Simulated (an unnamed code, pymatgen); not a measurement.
# Indexing a powder pattern

Radiation: neutrons of λ = 1.1545 Å (absorption by B left out). One phase. It contains Tl and B. Its calculated density is 8.82 g/cm³.

The pattern is calculated, not measured: kinematic powder neutron diffraction, constant wavelength, bound coherent scattering lengths of natural elements, Lorentz factor 1/(sin² θ cos θ), nuclear scattering alone (pymatgen; no thermal factor). Listed are lines of intensity 1 or more between 0° and 80°, the first 20.

2θ in degrees (relative intensity): 13.068 (1.2), 24.740 (3.9), 26.311 (36), 28.077 (100), 36.426 (3.8), 43.560 (42), 47.536 (38), 50.738 (1.1), 51.607 (63), 52.630 (32), 54.154 (10), 58.044 (1.7), 60.407 (1.6), 66.436 (23), 69.052 (1.3), 70.633 (42), 71.925 (39), 74.886 (19), 75.291 (2.4), 77.380 (1.1)

Q: What are the crystal system, the lattice parameters and the possible space groups?

A cell with hexagonal axes accounts for every line: 1/d² = 4(h² + hk + k²)/(3a²) + l²/c². Least squares over the listed lines gives 4/(3a²) = 0.137723 and 1/c² = 0.038862 Å⁻².

```
2θ (°)  1/d² obs  hkl  1/d² calc
13.068   0.03886  001    0.03886
24.740   0.13772  100    0.13772
26.311   0.15545  002    0.15545
28.077   0.17659  101    0.17659
36.426   0.29317  102    0.29317
43.560   0.41316  110    0.41317
47.536   0.48748  103    0.48748
50.738   0.55089  200    0.55089
51.607   0.56862  112    0.56862
52.630   0.58977  201    0.58976
54.154   0.62180  004    0.62179
58.044   0.70634  202    0.70634
60.407   0.75951  104    0.75952
66.436   0.90065  203    0.90065
69.052   0.96405  210    0.96406
70.633   1.00292  211    1.00292
71.925   1.03497  114    1.03496
74.886   1.10927  105    1.10928
75.291   1.11952  212    1.11951
77.380   1.17268  204    1.17269
```

Cell: a = 3.1115 Å, c = 5.0727 Å; volume 42.5 Å³.

In the true structure no condition holds for general hkl: the lattice is primitive. The space group sets no further condition on zones or rows. Absences alone leave P3, P-3, P312, P321, P3m1, P31m, P-31m, P-3m1, P6, P-6, P6/m, P622, P6mm, P-6m2, P-62m and P6/mmm; intensities must choose among them.

The cell's mass is ρV/1.6605 = 226 u, which 1 × TlB2 (226.01 u each) matches.

Structure used (TlB2, P6/mmm (no. 191)):

| site | atom | x | y | z |
| --- | --- | --- | --- | --- |
| 1a | Tl | 0 | 0 | 0 |
| 2d | B | 2/3 | 1/3 | 1/2 |

The structure is made up (other elements in a known structure type) and was relaxed with DFT (PBE) in that symmetry; it need not be stable.

Run times and hardware (TlB2), all on 4 threads of Arm Neoverse V2, shared host:

| program | run | level | atoms | k-mesh | cutoff | wall time |
| --- | --- | --- | --- | --- | --- | --- |
| pymatgen | neutron powder pattern | – | – | – | – | 1.2 s |
| unnamed code | cell relaxation | PBE | 3 | 8×8×8 | 420 eV | 10 s |

[Logs are printed without paths, hosts, clocks, repeated set-up lines and the standing remarks that a program may print on its own settings, such as how far it seeks lower states.]

[A formula made up here can match a known compound.]
